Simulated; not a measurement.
# Stack of 1T-NiCl2 under WSi2P4, upper layer turned by 180° in a perpendicular field

Wanted: the out-of-plane response of the stack of 1T-NiCl2 under WSi2P4, upper layer turned by 180°. A positive field points along +c.

Method: plane-wave DFT, PBE+U-D3(BJ), built-in PAW.

### Step 1. Set-up

The cell holds 10 atoms: 2 Cl, 1 Ni, 4 P, 2 Si and 1 W. Its edges and angles: a = 3.490 Å, b = 3.490 Å, c = 57.990 Å, α = 90.0°, β = 90.0°, γ = 120.0°. Regions: layer 1: 1T-NiCl2, 3 atoms (2 Cl and 1 Ni); layer 2: WSi2P4, 7 atoms (4 P, 2 Si and 1 W). Vacuum lies along c.

### Step 2. Relaxation

The starting cell is a guess, so the in-plane lattice and the atoms are relaxed first, with the slab cut off from its images along the normal.

Input file input.yaml:

```yaml
crystal:
  lattice:
    - [3.49, 0.0, 0.0]
    - [-1.745, 3.0224286592, 0.0]
    - [0.0, 0.0, 57.9899199195]
  atoms:
    - { symbol: Cl, position: [0.6666666667, 0.3333333333, 0.3836873724] }
    - { symbol: Ni, position: [0.0, 0.0, 0.399456227], spin: 2.0 }
    - { symbol: Cl, position: [0.3333333333, 0.6666666667, 0.4152250816] }
    - { symbol: P, position: [0.3333333333, 0.6666666667, 0.4695448669] }
    - { symbol: Si, position: [0.0, 0.0, 0.4806577938] }
    - { symbol: P, position: [0.0, 0.0, 0.5170434277] }
    - { symbol: W, position: [0.3333333333, 0.6666666667, 0.5429287472] }
    - { symbol: P, position: [0.0, 0.0, 0.5688140668] }
    - { symbol: Si, position: [0.0, 0.0, 0.6051997007] }
    - { symbol: P, position: [0.3333333333, 0.6666666667, 0.6163126276] }
  periodic: [true, true, false]
magnetization:
  spin_polarized: true
kpoints:
  mp_grid: { grid: [12, 12, 1] }
hamiltonian:
  xc: pbe
  dispersion: d3bj
  hubbard: { sites: [{ species: Ni, l: d, u_eff: 3.0 }] }
scf:
  occupations: { method: fermi_dirac, width: 0.05 }
  convergence: { dr2_threshold: 1.0e-09 }
relax:
  f_tol: 0.004
  max_steps: 90
  cell: {}
output:
  write_potential: true
  write_density: true
  volumetric_format: npy
```

On the command line:

```console
$ dft run input.yaml --threads 4 --pin off --max-ram 12288MiB --backend cpu --events-out ev --progress --plain --runs-dir out
```

Numbers of over 12 decimals in the logs are rounded to 6 here.

The log of the run:

```text
Warning: relax.cell: scf.convergence.dr2_threshold = 1e-9 eV is looser than the 1.8123285313e-10 eV advised for a relaxation that steers and ends on the stress (1e-10 eV for each atom of the cell: 10, times the square of relax.cell.stress_2d_tol = 0.05 N/m over 23.5 Å (the atoms' height at the walk's start and 5 Å past either face), 2.129e-2 GPa, over a crystal's default 0.05). What an SCF threshold leaves in a stress goes as its square root, and in the free energy as the threshold itself, and one threshold admits the most on a small cell: [figures from the program's tests cut] Set scf.convergence.dr2_threshold to 1.8123285313e-10 eV or tighter. [rest of the remark cut]
Cl: projections on atomic orbitals take those of the free atom [Ne] 3s2 3p5, of charge +0.00 (hamiltonian.pseudopotentials.projection_atoms); the dataset's partial waves leave at most 2.1e-7 of an orbital's norm unspanned inside its sphere
Ni: projections on atomic orbitals take those of the free atom [Ne] 3s2 3p6 3d8 4s2, of charge +0.00 (hamiltonian.pseudopotentials.projection_atoms); the dataset's partial waves leave at most 1.6e-6 of an orbital's norm unspanned inside its sphere
P: projections on atomic orbitals take those of the free atom [Ne] 3s2 3p3, of charge +0.00 (hamiltonian.pseudopotentials.projection_atoms); the dataset's partial waves leave at most 1.0e-7 of an orbital's norm unspanned inside its sphere
Si: projections on atomic orbitals take those of the free atom [Ne] 3s2 3p2, of charge +0.00 (hamiltonian.pseudopotentials.projection_atoms); the dataset's partial waves leave at most 6.1e-8 of an orbital's norm unspanned inside its sphere
W: projections on atomic orbitals take those of the free atom [Kr 4d10 4f14] 5s2 5p6 5d4 6s2, of charge +0.00 (hamiltonian.pseudopotentials.projection_atoms); the dataset's partial waves leave at most 6.5e-5 of an orbital's norm unspanned inside its sphere
Engine: dft, aarch64-unknown-linux-gnu
Pseudopotentials: kind: paw
Pseudopotential: Cl, paw, valence charge 7, recommended cutoff 420 eV (normal), Cl.paw
Pseudopotential: Ni, paw, valence charge 18, recommended cutoff 420 eV (normal), Ni.paw
Pseudopotential: P, paw, valence charge 5, recommended cutoff 420 eV (normal), P.paw
Pseudopotential: Si, paw, valence charge 4, recommended cutoff 420 eV (normal), Si.paw
Pseudopotential: W, paw, valence charge 14, recommended cutoff 420 eV (normal), W.paw
Functional definition: PBE
  parameter kappa = 0.804
  parameter beta = 0.066725
  exchange = pbe_x(kappa = kappa, mu = beta*pi^2/3)
  correlation = pbe_c(beta = beta)
Crystal: 10 atoms, lattice volume = 611.694 Å³
Basis set: ecut = 420 eV, 11875 PW (Γ), exchange–correlation on 48×48×800 points (8 copies of the dense FFT grid, shifted against one another)
Bands: 48, of which v1, the nominal top of the filled ones, is band 37 counted from 1 (36 counted from 0)
Symmetry: 6 space group operations
Space group: P3m1 (ITA 156), of the structure as read, at distance tolerance 8.5e-5 Å
Magnetic group: BNS 156.49 (UNI 1279), of the structure as read, at distance tolerance 8.5e-5 Å
k-points: 19 of 144 (time reversal used)
Non-local potential: Cl, projectors of the file, l = 0: 2, l = 1: 2, l = 2: 2
Non-local potential: Ni, projectors of the file, l = 0: 3, l = 1: 2, l = 2: 3, l = 3: 1
Non-local potential: P, projectors of the file, l = 0: 2, l = 1: 2, l = 2: 2
Non-local potential: Si, projectors of the file, l = 0: 2, l = 1: 2, l = 2: 2
Non-local potential: W, projectors of the file, l = 0: 3, l = 1: 2, l = 2: 2, l = 3: 1
PAW form: soft (Blöchl's): semilocal exchange-correlation on the pseudo side does not see the compensation charge
PAW one-centre angular grid: Cl, 110 points (default); XC on 64 Gauss nodes
PAW one-centre angular grid: Ni, 590 points (default); XC on 64 Gauss nodes
PAW one-centre angular grid: P, 110 points (default); XC on 64 Gauss nodes
PAW one-centre angular grid: Si, 110 points (default); XC on 64 Gauss nodes
PAW one-centre angular grid: W, 590 points (default); XC on 64 Gauss nodes
Starting moments: Σ|m| = 2 μB on 1 of 10 sites
Initial wavefunctions: pseudopotential atomic-orbital guess
Functional: x = pbe(κ = 0.804, μ = 0.219515), c = pbe(β = 0.066725)
SCF iter   1: F=—  HF=-22681.136689 eV  |F-HF|=—  |Δ(HF+E_count)|=         —  Δρ=3.48e-2 (↑1.39e-2 ↓3.48e-2)  dr2=1.09e1  dr2_m=1.57e0  M=1.791 μB ∫|m|=1.814 μB  β_m=0.30  ethr=3.10e-3  ⟨swp⟩=18.7  Hψ=15121  notcnv=0  defer=8
preconditioner: auto → none  [metal: Δε(μ)=0.032 eV  Ē_g=9.097 eV  σ=0.050 eV  W_gap=0.16  n_scr=34 (ndim 8)  ℏωp=11.4 eV  f_vac=0.700  D(μ)=2.46/eV (n_scr^D=14)  sad-step TF]
SCF iter   2: F=—  HF=-22680.734309 eV  |F-HF|=—  |Δ(HF+E_count)|=   4.02e-1  Δρ=1.49e-2 (↑1.26e-2 ↓1.49e-2)  dr2=4.11e0  dr2_m=2.04e-1  M=1.996 μB ∫|m|=2.037 μB  β_m=0.30  ethr=3.10e-3  ⟨swp⟩=3.1  Hψ=3953  notcnv=0  defer=126
preconditioner: auto → Resta (q_TF=auto, 1.919 Å⁻¹)  ε∞=2.7  [insulator: Δε(μ)=0.272 eV  Ē_g=8.840 eV  σ=0.050 eV  W_gap=0.88  n_scr=34 (ndim 8)  ℏωp=11.4 eV  f_vac=0.699  D(μ)=0.16/eV (n_scr^D=2)  ε∞_Penn≈2.7  vacuum switching on, ρ_ref=5.7e-3 e/Å³]
spin=Collinear: Resta preconditioning applied to the charge; magnetization (m = ρ↑ − ρ↓) channel mixes plain (no charge-response kernel on spin).
SCF iter   3: F=—  HF=-22680.471350 eV  |F-HF|=—  |Δ(HF+E_count)|=   2.63e-1  Δρ=1.52e-2 (↑7.31e-3 ↓1.52e-2)  dr2=4.64e0  dr2_m=3.18e-1  M=1.782 μB ∫|m|=1.829 μB  β_m=0.30  ethr=3.10e-3  ⟨swp⟩=3.9  Hψ=4035  notcnv=0  defer=130
SCF iter   4: F=—  HF=-22680.636631 eV  |F-HF|=—  |Δ(HF+E_count)|=   1.65e-1  Δρ=7.46e-3 (↑7.46e-3 ↓6.37e-3)  dr2=2.63e1  dr2_m=1.33e-1  M=1.587 μB ∫|m|=1.653 μB  β_m=0.30  ethr=3.10e-3  ⟨swp⟩=4.2  Hψ=3561  notcnv=0  defer=103
SCF iter   5: F=—  HF=-22680.456606 eV  |F-HF|=—  |Δ(HF+E_count)|=   1.80e-1  Δρ=4.38e-3 (↑2.82e-3 ↓4.38e-3)  dr2=1.25e0  dr2_m=4.50e-2  M=1.986 μB ∫|m|=2.027 μB  β_m=1.00  ethr=3.10e-3  ⟨swp⟩=3.7  Hψ=3015  notcnv=0  defer=109
SCF iter   6: F=—  HF=-22680.439158 eV  |F-HF|=—  |Δ(HF+E_count)|=   1.74e-2  Δρ=2.16e-3 (↑1.33e-3 ↓2.16e-3)  dr2=1.28e-1  dr2_m=2.34e-3  M=1.993 μB ∫|m|=2.043 μB  β_m=1.00  ethr=1.69e-3  ⟨swp⟩=2.3  Hψ=2778  notcnv=0  defer=123
SCF iter   7: F=—  HF=-22680.483481 eV  |F-HF|=—  |Δ(HF+E_count)|=   4.43e-2  Δρ=1.15e-3 (↑8.86e-4 ↓1.15e-3)  dr2=4.42e-2  dr2_m=2.97e-4  M=1.987 μB ∫|m|=2.047 μB  β_m=1.00  ethr=1.73e-4  ⟨swp⟩=4.1  Hψ=3544  notcnv=0  defer=131
[...]
SCF iter  11: F=—  HF=-22684.214126 eV  |F-HF|=—  |Δ(HF+E_count)|=   6.56e-3  Δρ=7.30e-4 (↑2.27e-4 ↓7.30e-4)  dr2=1.48e-2  dr2_m=8.75e-4  M=1.997 μB ∫|m|=2.066 μB  β_m=0.55  ethr=2.43e-5  ⟨swp⟩=3.4  Hψ=3687  notcnv=0  defer=136
SCF iter  12: F=—  HF=-22684.212973 eV  |F-HF|=—  |Δ(HF+E_count)|=   1.15e-3  Δρ=2.76e-4 (↑2.76e-4 ↓1.27e-4)  dr2=2.64e-3  dr2_m=1.04e-4  M=1.995 μB ∫|m|=2.062 μB  β_m=0.57  ethr=2.00e-5  ⟨swp⟩=2.6  Hψ=2949  notcnv=0  defer=144
SCF iter  13: F=—  HF=-22684.212960 eV  |F-HF|=—  |Δ(HF+E_count)|=   1.31e-5  Δρ=1.70e-4 (↑9.89e-5 ↓1.70e-4)  dr2=5.13e-4  dr2_m=8.23e-5  M=1.998 μB ∫|m|=2.065 μB  β_m=0.57  ethr=3.56e-6  ⟨swp⟩=2.9  Hψ=2911  notcnv=0  defer=144
SCF iter  14: F=—  HF=-22684.212935 eV  |F-HF|=—  |Δ(HF+E_count)|=   2.47e-5  Δρ=5.37e-5 (↑5.37e-5 ↓4.32e-5)  dr2=1.05e-4  dr2_m=8.94e-6  M=1.997 μB ∫|m|=2.064 μB  β_m=0.60  ethr=6.93e-7  ⟨swp⟩=2.7  Hψ=2924  notcnv=0  defer=144
SCF iter  15: F=—  HF=-22684.212931 eV  |F-HF|=—  |Δ(HF+E_count)|=   3.70e-6  Δρ=4.80e-5 (↑6.59e-6 ↓4.80e-5)  dr2=2.60e-5  dr2_m=3.08e-6  M=1.997 μB ∫|m|=2.064 μB  β_m=0.53  ethr=1.43e-7  ⟨swp⟩=3.0  Hψ=2889  notcnv=0  defer=144
SCF iter  16: F=—  HF=-22684.212929 eV  |F-HF|=—  |Δ(HF+E_count)|=   2.14e-6  Δρ=1.49e-5 (↑6.63e-6 ↓1.49e-5)  dr2=2.86e-6  dr2_m=1.57e-7  M=1.997 μB ∫|m|=2.064 μB  β_m=0.48  ethr=3.51e-8  ⟨swp⟩=2.9  Hψ=2928  notcnv=0  defer=144
SCF iter  17: F=—  HF=-22684.212929 eV  |F-HF|=—  |Δ(HF+E_count)|=   6.89e-8  Δρ=5.94e-6 (↑1.67e-6 ↓5.94e-6)  dr2=1.36e-7  dr2_m=5.38e-8  M=1.997 μB ∫|m|=2.064 μB  β_m=0.70  ethr=3.86e-9  ⟨swp⟩=2.9  Hψ=3380  notcnv=0  defer=144
SCF iter  18: F=—  HF=-22684.212929 eV  |F-HF|=—  |Δ(HF+E_count)|=   1.20e-7  Δρ=2.74e-6 (↑1.43e-6 ↓2.74e-6)  dr2=1.35e-7  dr2_m=8.76e-9  M=1.997 μB ∫|m|=2.064 μB  β_m=0.71  ethr=1.84e-10  ⟨swp⟩=3.3  Hψ=4041  notcnv=0  defer=144
SCF iter  19: F=—  HF=-22684.212929 eV  |F-HF|=—  |Δ(HF+E_count)|=   8.45e-9  Δρ=1.14e-6 (↑4.26e-7 ↓1.14e-6)  dr2=2.30e-8  dr2_m=1.37e-9  M=1.997 μB ∫|m|=2.064 μB  β_m=0.72  ethr=1.83e-10  ⟨swp⟩=2.6  Hψ=2821  notcnv=0  defer=144
SCF iter  20: F=—  HF=-22684.212929 eV  |F-HF|=—  |Δ(HF+E_count)|=  9.90e-10  Δρ=5.55e-7 (↑2.63e-7 ↓5.55e-7)  dr2=6.77e-9  dr2_m=2.30e-10  M=1.997 μB ∫|m|=2.064 μB  β_m=0.68  ethr=3.11e-11  ⟨swp⟩=3.0  Hψ=3463  notcnv=0  defer=144
SCF iter  21: F=—  HF=-22684.212929 eV  |F-HF|=—  |Δ(HF+E_count)|=  8.91e-10  Δρ=2.53e-7 (↑2.03e-7 ↓2.53e-7)  dr2=1.45e-8  dr2_m=4.68e-11  M=1.997 μB ∫|m|=2.064 μB  β_m=0.52  ethr=9.14e-12  ⟨swp⟩=2.9  Hψ=3398  notcnv=0  defer=144
SCF iter  22: F=—  HF=-22684.212929 eV  |F-HF|=—  |Δ(HF+E_count)|=  4.04e-10  Δρ=1.11e-7 (↑1.11e-7 ↓1.06e-7)  dr2=1.35e-9  dr2_m=1.50e-11  M=1.997 μB ∫|m|=2.064 μB  β_m=0.60  ethr=9.14e-12  ⟨swp⟩=2.3  Hψ=1987  notcnv=0  defer=144
SCF iter  23: F=-22684.212929 eV  HF=-22684.212929 eV  |F-HF|=7.28e-12  |Δ(HF+E_count)|=  2.40e-10  Δρ=5.59e-8 (↑5.20e-8 ↓5.59e-8)  dr2=2.77e-10  dr2_m=3.04e-12  M=1.997 μB ∫|m|=2.064 μB  ethr=1.35e-12  ⟨swp⟩=3.0  Hψ=3943  notcnv=0
SCF 1 converged in 23 iterations: F = -22684.212929 eV  dr2 = 2.77e-10
a single-point calculation of the run's input, under the relaxation's own `scf.mixing.negative_modes` where the relaxation goes by `scf.lower_state_search: light` itself or types `scf.max_iter`, was made at the relaxed geometry, from the atoms, in 23 SCF iterations in all. It converged -0.0 meV from the relaxation's final energy, with moments (0.17, 1.56, 0.17, 0.00, 0.00, 0.00, 0.00, 0.00, 0.00, 0.00 Bohr magnetons, atom by atom), which does not count as lower, and the relaxation's result stands. No further magnetic order was relaxed to its end, and one can end lower (see `relax.adjacent_minimum`).
SCF converged after 8 iterations
Magnetization: 1.9967 μB (37.9984 up, 36.0016 down)
Absolute magnetization: 2.0621 μB (∫|ρ↑−ρ↓|, with the PAW one-centre terms)
Spin contamination: 0.0040 ħ² per cell (⟨S²⟩ above its minimum at these occupations)
Per-site moments (μB) at R_I (Å): [(0.170573, 0.988223), (1.563365, 0.988207), (0.169539, 0.988207), (0.00110344, 0.921644), (0.000268851, 0.921644), (0.000201191, 0.923220), (0.000306221, 1.007857), (2.860085582855977e-5, 0.923329), (9.740334317050757e-7, 0.922020), (1.3905122201726179e-5, 0.922020)]
Free energy (F): -22684.212929 eV
Harris-Foulkes:  -22684.212929 eV  (|F-HF|=6.98e-10)
Internal energy: -22684.211326 eV  (E = F + TS)
E sigma→0 (E₀):  -22684.212128 eV
Entropy (-TS):   -0.001603 eV (-0.160 meV/atom)
Fermi energy:    -5.190590 eV
--- Per-component energies (eV) ---
  E_band       = -1701.686635
  E_kinetic    = 1417.896974
  E_local      = -416858.021926  (includes V_loc(G=0)·N_el)
  E_nonlocal   = 887.245046
  E_hartree    = 207237.432045
  E_xc         = -922.422506
  E_vxc        = -928.763002  (∫ρ·V_xc dr)
  E_hubbard    = 0.591250  (on-site DFT+U / exact-exchange correction)
  E_vhub       = -11.461592  (the Hubbard potential's part of the band-sum identity)
  E_paw        = -14817.004267  (= ΣΔE_a)
  E_vpaw       = -683.446722  (= ΣTr[D̂ρ^β])
  E_aug_tail   = 0.000649  (compensation charges beyond the density's cutoff)
  E_ewald      = 200373.286539
  E_disp       = -3.215132  (pairwise vdW)
  E_smearing   = -0.001603  (= −TS)
  E_closure    = -0.000000  (closes the sum)
  Σ components = -22684.212929   (vs F -22684.212929, Δ=0.00e0)
--- Forces (eV/Å), atoms counted from 1 ---
  atom   1  Cl     0.00000000    -0.00000000    -0.00012070
  atom   2  Ni     0.00000000     0.00000000     0.00010365
  atom   3  Cl     0.00000000     0.00000000     0.00003930
  atom   4  P      0.00000000     0.00000000    -0.00021079
  atom   5  Si    -0.00000000    -0.00000000    -0.00052341
  atom   6  P      0.00000000     0.00000000     0.00075541
  atom   7  W     -0.00000000     0.00000000     0.00001033
  atom   8  P      0.00000000     0.00000000    -0.00041516
  atom   9  Si    -0.00000000    -0.00000000     0.00048443
  atom  10  P      0.00000000     0.00000000    -0.00012064
  max |Σ_I F_I| component: 2.40e-6 eV/Å
--- 2D stress c σ (N/m, compression-positive) ---
       -0.011455      -0.000000      -0.000000
       -0.000000      -0.011455      -0.000000
       -0.000000      -0.000000      -0.000000
  P = ½ c Tr σ = -0.0115 N/m
--- Band table (eV; the first three rows and the last of 38) ---
  k-point 0 ↑: bands = [... 33 lower, -6.1604, -6.1604, -6.0744, -6.0744, -5.5871, -2.5762, -2.5762, -2.3116, ... 7 higher]
  k-point 1 ↑: bands = [... 33 lower, -6.8511, -6.3630, -6.2688, -6.2602, -5.5789, -2.7843, -2.6221, -2.3602, ... 7 higher]
  k-point 2 ↑: bands = [... 33 lower, -7.2110, -6.7987, -6.6701, -6.4034, -5.7584, -3.1650, -3.0924, -2.3664, ... 7 higher]
  k-point 18 ↓: bands = [... 33 lower, -7.0297, -6.3076, -5.2951, -4.8103, -4.8000, -4.3810, -3.7732, -3.6284, ... 7 higher]
  the weakly bound empty levels are not read free of the cell's end (hubbard_term)
--- Relaxed structure (11 steps of the walk, 11 accepted, 1 SCFs on fresh bases) ---
  F+E_penalty+E_count = -22684.21292917 eV   max|allowed force component| = 7.552e-4 eV/Å   (the final SCF, on the basis selected at the relaxed cell)
  cell:  # Å, volume = 590.5121 Å³
    - [3.429042, -4.5117754352845944e-18, 0]
    - [-1.714521, 2.969638, 0]
    - [0, 0, 57.9899199195]
  atoms:
    - { symbol: Cl, position: [0.666667, 0.333333, 0.359362] }
    - { symbol: Ni, position: [-7.401486830726671e-18, -2.2204460497026772e-17, 0.382625] }
    - { symbol: Cl, position: [0.333333, 0.666667, 0.405887] }
    - { symbol: P, position: [0.333333, 0.666667, 0.468987] }
    - { symbol: Si, position: [-7.40148683072667e-18, -2.2204460497026772e-17, 0.486846] }
    - { symbol: P, position: [-7.401486830726667e-18, -2.220446049702677e-17, 0.525441] }
    - { symbol: W, position: [0.333333, 0.666667, 0.550139] }
    - { symbol: P, position: [-7.401486830726667e-18, -2.220446049702677e-17, 0.574831] }
    - { symbol: Si, position: [-7.40148683072667e-18, -2.2204460497026772e-17, 0.613430] }
    - { symbol: P, position: [0.333333, 0.666667, 0.631323] }
```

Wall time 11 min (4 threads of Arm Neoverse V2, shared host); peak memory 2.1 GiB.

Step by step:

| step | energy less that of the first step (eV) | largest force component (eV/Å) | volume (Å³) |
| --- | --- | --- | --- |
| 1 | 0.0000 | 4.7176 | 611.69 |
| 2 | -2.3894 | 2.3479 | 611.21 |
| 3 | -2.9481 | 1.1518 | 608.49 |
| 4 | -3.2370 | 0.5801 | 606.49 |
| 5 | -3.4495 | 0.2554 | 600.62 |
| 6 | -3.5831 | 0.1641 | 595.25 |
| 7 | -3.6538 | 0.0794 | 591.45 |
| 8 | -3.6735 | 0.0842 | 590.95 |
| 9 | -3.6743 | 0.0069 | 590.45 |
| 10 | -3.6743 | 0.0042 | 590.53 |
| 11 | -3.6743 | 0.0009 | 590.51 |
| 12* | -3.6733 | 0.0008 | 590.51 |
| 12* | -3.6733 | 0.0008 | 590.51 |

Relaxation steps marked * repeat the geometry before them on a plane-wave basis chosen anew for their cell, so energy and pressure can jump there.

Forces are held to the 6 operations that the run works with; a distortion that breaks them can't arise in this run.

| cell as run | before | after | change |
| --- | --- | --- | --- |
| a (Å) | 3.490 | 3.429 | -1.7 % |
| b (Å) | 3.490 | 3.429 | -1.7 % |

The atoms that moved most (Å, along periodic axes as changes of fractional coordinates times the final cell, across vacuum about the mean position):

| atom | dx | dy | dz | length |
| --- | --- | --- | --- | --- |
| Cl1 | 0.000 | 0.000 | -1.411 | 1.411 |
| Ni2 | 0.000 | 0.000 | -0.976 | 0.976 |
| P10 | 0.000 | 0.000 | 0.870 | 0.870 |
| Cl3 | 0.000 | 0.000 | -0.542 | 0.542 |
| P6 | 0.000 | 0.000 | 0.487 | 0.487 |
| Si9 | 0.000 | 0.000 | 0.477 | 0.477 |
| W7 | 0.000 | 0.000 | 0.418 | 0.418 |
| Si5 | 0.000 | 0.000 | 0.359 | 0.359 |

Final coordinates:

```cif
data_structure
_symmetry_space_group_name_H-M 'P 1'
_symmetry_Int_Tables_number 1
_cell_length_a 3.4290
_cell_length_b 3.4290
_cell_length_c 57.9899
_cell_angle_alpha 90.000
_cell_angle_beta 90.000
_cell_angle_gamma 120.000
_cell_volume 590.51
loop_
_atom_site_label
_atom_site_type_symbol
_atom_site_fract_x
_atom_site_fract_y
_atom_site_fract_z
_atom_site_occupancy
Cl1 Cl 0.66667 0.33333 0.35936 1
Ni2 Ni 0.00000 0.00000 0.38263 1
Cl3 Cl 0.33333 0.66667 0.40589 1
P4 P 0.33333 0.66667 0.46899 1
Si5 Si 0.00000 0.00000 0.48685 1
P6 P 0.00000 0.00000 0.52544 1
W7 W 0.33333 0.66667 0.55014 1
P8 P 0.00000 0.00000 0.57483 1
Si9 Si 0.00000 0.00000 0.61343 1
P10 P 0.33333 0.66667 0.63132 1
```

This step gave:

* energy at zero smearing: -22684.2121 eV
* total moment: 1.997 μB

Site moment by atom:

| atom | site moment (μB) |
| --- | --- |
| Cl1 | 0.17 |
| Ni2 | 1.56 |
| Cl3 | 0.17 |
| P4 | 0.00 |
| Si5 | 0.00 |
| P6 | 0.00 |
| W7 | 0.00 |
| P8 | 0.00 |
| Si9 | 0.00 |
| P10 | 0.00 |

The lattice constant a goes from 3.490 to 3.429 Å.

(Continued in part 2 of 4.)

[Logs are printed without paths, hosts, clocks, repeated set-up lines and the standing remarks that a program may print on its own settings, such as how far it seeks lower states.]

[Hosts, paths, dates, database ids (printed as entryN), source tags and the programs' standing remarks are cut or masked in the printed files.]

[Maps of the electrostatic potential energy from the program leave out the sawtooth potential of an applied field or a dipole correction, so their vacuum need not be flat; planar profiles and work functions include it.]
